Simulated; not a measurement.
# Relaxation energies, level shift and residence time of an excess hole in a disordered 77ZrO₂–23SiO₂ cell

A hole caught in an insulating oxide layer shifts the voltage at which a transistor switches, and the shift lasts as long as the hole stays. We ask how strongly a disordered zirconium–silicon oxide relaxes around an extra hole, how far this moves the trap level, whether two eigenvalues suffice to find that level, and how soon heat would free the hole.

## Four energies and two relaxations

Let $E_0(R)$ and $E_q(R)$ be the energies of the neutral cell, with $N$ electrons, and of the cell with one electron removed, both at atomic positions $R$. The neutral cell is relaxed at $R_0$, the charged one at $R_q$. The relaxation energies are

$$\lambda_q=E_q(R_0)-E_q(R_q),\qquad \lambda_0=E_0(R_q)-E_0(R_0).$$

The first is gained when the atoms adapt to the hole. The second is the strain left in the network if the hole is filled before the atoms move. If both energies are parabolas of equal curvature $K$ along a coordinate $Q$, with minima a distance $\Delta Q$ apart, each relaxation energy is $\tfrac12K\Delta Q^2$. Unequal values therefore show that this picture fails.

The vertical level, minus the energy to remove an electron at fixed atoms, is

$$V(R)=E_0(R)-E_q(R).$$

Subtraction gives an identity, free of any assumption about parabolas:

$$V(R_q)-V(R_0)=\lambda_q+\lambda_0 .$$

## The level from eigenvalues

Janak's theorem, $\partial E/\partial f=\epsilon$, relates the energy to the occupation $f$ of the trap state. At fixed atoms,

$$V(R)=\int_0^1\epsilon(f;R)\,df\approx\frac{\epsilon_0(R)+\epsilon_q(R)}{2}.$$

The integral is exact within the functional. The midpoint assumes that $\epsilon$ is linear in $f$ between the charged cell ($f=0$) and the neutral one ($f=1$). The slope is then the curvature of the energy,

$$U=\epsilon_0(R)-\epsilon_q(R).$$

It contains the self-interaction of the localised state, which is positive, and the interaction of the charge with its periodic images and the compensating background, which is negative.

## Release by heat

We take release to mean the return of the hole to the frontier level of the unrelaxed network. This costs $E_q(R_0)-E_q(R_q)=\lambda_q$. With no further barrier and an attempt frequency $\nu$,

$$\tau=\nu^{-1}e^{\lambda_q/k_BT}.$$

## The worked cell

The periodic cell holds 23 Zr, 7 Si and 60 O atoms. It was taken from dynamics at 1800 K and then relaxed, so the energies contain no thermal motion; the 400 K below enters only the release rate.

| quantity | symbol | value | unit | origin |
| --- | --- | --- | --- | --- |
| energy of the neutral cell on its own structure R₀, less −134858 eV | $E_0(R_0)$ | −0.33370 | eV | computed [1] |
| energy of the charged cell on R₀ (first step of its relaxation), same zero | $E_q(R_0)$ | −6.99853 | eV | computed [1] |
| energy of the charged cell on its relaxed structure R_q | $E_q(R_q)$ | −7.12717 | eV | computed [1] |
| energy of the neutral cell on R_q | $E_0(R_q)$ | −0.0059594 | eV | computed [1] |
| highest filled level of the neutral cell on R₀, on the runs' scale (zero at the mean electrostatic potential) | $\epsilon_0(R_0)$ | 6.7479 | eV | computed [1] |
| highest filled level of the neutral cell on R_q | $\epsilon_0(R_q)$ | 7.4512 | eV | computed [1] |
| the same level in the charged cell on R_q (now empty in one spin) | $\epsilon_q(R_q)$ | 6.8504 | eV | computed [1] |
| distance from the highest filled to the lowest empty level of the neutral cell on R₀, zone centre (either may be an isolated state) | $E_g$ | 3.76 | eV | computed [1] |
| temperature | $T$ | 400 | K | chosen condition |
| attempt frequency | $\nu$ | 1.00×10¹³ | 1/s | assumed, of the order of a lattice vibration |
| unscreened image energy of a unit point charge in this cell, αe²/(8πε₀V^(1/3)) | $u$ | 1.91 | eV | from the cell, by an Ewald sum |

[1] Computed: unnamed code, Kohn-Sham DFT, PBE, PAW, plane waves; PAW set soft_1.

Constants: $k_B$ = 8.6173×10⁻⁵ eV/K.

The relaxation energies are

$$\lambda_q=-6.99853-(-7.12717)=0.129\ \text{eV},$$

$$\lambda_0=-0.0059594-(-0.33370)=0.328\ \text{eV}.$$

The vertical levels are

$$V(R_0)=-0.33370-(-6.99853)=6.6648\ \text{eV},$$

$$V(R_q)=-0.0059594-(-7.12717)=7.1212\ \text{eV}.$$

These are counted from the mean electrostatic potential in the cell, not from vacuum, so they are not ionisation energies. The level rises into the gap by

$$\lambda_q+\lambda_0=0.129+0.328=0.457\ \text{eV},$$

which equals the difference of the two levels within rounding and is about an eighth of the computed gap. The neutral cell's eigenvalue moves further:

$$\Delta\epsilon=7.4512-6.7479=0.703\ \text{eV}.$$

On $R_q$ the midpoint and the curvature are

$$V_{\rm SJ}=\frac{7.4512+6.8504}{2}=7.1508\ \text{eV},$$

$$U=7.4512-6.8504=0.601\ \text{eV}.$$

On $R_0$ the filled eigenvalue lies much closer to the vertical level:

$$\delta(R_0)=6.7479-6.6648=0.083\ \text{eV}.$$

The spin moments show where the relaxed hole sits.

Atoms with the largest spin moments in the charged, relaxed cell (moments in spheres about the atoms) (computed: unnamed code, Kohn-Sham DFT, PBE, PAW, plane waves; PAW set soft_1):

| atom | moment (μB) | share of the summed magnitudes |
| --- | --- | --- |
| O | 0.29 | 0.30 |
| O | 0.17 | 0.17 |
| O | 0.17 | 0.17 |

Three oxygen atoms carry about two thirds of the summed moments: the hole is localised, but not on a single atom.

At 400 K the residence time is

$$\tau=\frac{1}{1.00\times10^{13}\ \text{s}^{-1}}\exp\!\left(\frac{0.129}{8.6173\times10^{-5}\times400}\right)=4.2\times10^{-12}\ \text{s}.$$

| quantity | this estimate | held against | unit | estimate less reference |
| --- | --- | --- | --- | --- |
| vertical level on R_q: midpoint of two eigenvalues against the difference of total energies | 7.1508 | 7.1212 (a) | eV | +0.030 |
| the neutral cell's eigenvalue alone against the same difference | 7.4512 | 7.1212 (a) | eV | +0.33 |
| relaxation energy of the charged cell against the strain energy of the neutral one (equal for equal parabolas) | 0.129 | 0.328 (a) | eV | −0.199 (−61 %) |

(a) Full calculation, as in [1].

## What the comparison shows

The references are total-energy differences from the same PBE calculations, not measurements. The midpoint is high by 0.030 eV, whereas the filled eigenvalue alone is high by 0.33 eV. The midpoint therefore does give the vertical energy, to a few hundredths of an eV. The remaining miss means that $\epsilon(f)$ lies, on average, slightly below a straight line. The test confirms near-linearity; it does not test the functional, and the image error enters both sides alike.

The relaxation energies differ by 0.199 eV, so equal parabolas fail. Either the curvatures differ, or the hole on $R_0$ occupies a more extended state, lower in energy than the trapped state would be there. The four energies cannot separate these causes, but the eigenvalues favour the second. The filled eigenvalue stands only 0.083 eV above the vertical level on $R_0$, against 0.33 eV on $R_q$; the same localised orbital should have kept a similar offset. This is an argument, not a proof.

## How far the numbers can be trusted

The largest doubt that can be sized is the small cell. No image correction is included, and $\lambda_0$ lacks a term $u(1/\varepsilon_\infty-1/\varepsilon_s)$, because the neutral cell on $R_q$ keeps the ionic polarisation made by the hole. The dielectric constants of this model were not computed. With rough values of 5 and 20, plausible for an ionic oxide of high permittivity, the term is about 0.3 eV, nearly as large as $\lambda_0$ itself.

For $\lambda_q$ even the sign is open. If the hole is already localised on $R_0$, the same 0.3 eV is missing; if it is spread over the cell there, $\lambda_q$ is too large by about $u/\varepsilon_s$, or 0.1 eV. With these constants the level shift is too small in both cases, by roughly 0.6 or 0.2 eV. The correction does not remove the inequality of the relaxation energies: it leaves their difference unchanged in the first case and widens it in the second.

PBE also spreads holes too widely and so understates both relaxation energies.

The residence time suffers most. At 400 K each 0.08 eV in the barrier changes it by a factor of ten. The image correction alone could bring it down to about the attempt time or raise it to some $10^{-8}$ s, while mending the error of PBE would lengthen it. The true barrier may also exceed $\lambda_q$, since the frontier level of a small cell is not a mobility edge and a hole returned to it need not be free. The computed answer is thus a few picoseconds, but it does not establish that holes in this material are short-lived. Another sample of the disorder would, besides, contain other traps.

## A neighbouring quantity

The same law gives the vertical level on $R_0$ from the filled eigenvalue there and its emptied counterpart in the charged cell at the same positions. If $\epsilon$ is linear there too, the emptied level should lie as far below the vertical level as the filled one lies above it. The full calculation puts it roughly 0.05 eV below, so filled and emptied values differ by only about 0.13 eV, far less than on $R_q$. The emptying is not complete, however: this level is only about 70 % empty, and most of the rest of the hole sits in the level just below it. Before the atoms move, the hole is thus shared between nearly degenerate levels; on $R_q$ it occupies a single one. This supports the view that it begins in a more extended state and localises further as the atoms relax.

Wall times in the study that this comes from, which may hold more runs than are used here (Zr23Si7O60, 90 atoms, k-mesh 1×1×1, cutoff 420 eV), all on 4 threads of Arm Neoverse V2, shared host:

| run | level | charge | runs | wall time |
| --- | --- | --- | --- | --- |
| relaxation of atoms | PBE | 0 | 1 | 2.4 min |
| SCF and DOS | PBE | 0 | 2 | 23 to 33 s each |
| relaxation of atoms | PBE, spin-polarised | -1 | 1 | 6 min |
| SCF and DOS | PBE, spin-polarised | +1 | 2 | 57 to 82 s each |
| relaxation of atoms | PBE, spin-polarised | +1 | 1 | 3.5 min |
